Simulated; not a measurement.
Entries from a set of simulations; values are calculated unless marked as measured.

```xyz
3
Lattice="4.019 0.000 0.000 -2.009 3.480 0.000 0.000 0.000 4.510" Properties=species:S:1:pos:R:3 pbc="T T T" subject="Tc of SrAgB in the AlB2 type from its phonons" method="DFT PBE, scalar-relativistic, plane waves, PAW" program="unnamed code" settings_of_one_run="cutoff 420 eV, 9×9×6 k-mesh, Methfessel-Paxton occupations, smearing width 0.2 eV, 12×12×12 scattering mesh, 3×3×2 q-mesh" cost="9 runs, 32 min in all on 4 threads of Arm Neoverse V1, shared host (the runs of this entry)" notes="The structure was built from a prototype and need not be the compound’s stable phase. The program’s warnings: phonon interpolation lacks quadrupole term. The resistivity is not converged: the component that moves most changes by 18 % between the two finest meshes at 300 K. The structure is a hand-built model. By the run’s own test λ is not converged in the fine mesh: it moves by 22 % between the two finest. The run’s transport test calls it not converged in the mesh; ρ(300 K) moves by 18 % in the component that moves most. The compound is a prototype filled by a generator; whether it can be made, and whether it orders so, was not tested. μ* is a typed number, phonons are harmonic, and spin fluctuations are left out; at μ* = 0.13 McMillan’s formula turns 1 % in λ into about 1.6 % in Tc." meshes="q 3×3×2, k 9×9×6, scattering 12×12×12" coupling_constant_lambda="1.05" log_mean_phonon_energy_omega_log="15.2 meV" allen_dynes_tc_at_mu_star_0p1="14.2 K" allen_dynes_tc_at_mu_star_0p13="12.2 K" anisotropic_eliashberg_tc_at_mu_star_0p1="14.3 K" anisotropic_eliashberg_tc_at_mu_star_0p13="12.1 K"
Sr    0.000    0.000    0.000
B     0.000    2.320    2.255
Ag    2.009    1.160    2.255
```

[Logs are printed without paths, hosts, clocks, repeated set-up lines and the standing remarks that a program may print on its own settings, such as how far it seeks lower states.]

[Hosts, paths, dates, database ids (printed as entryN), source tags and the programs' standing remarks are cut or masked in the printed files.]
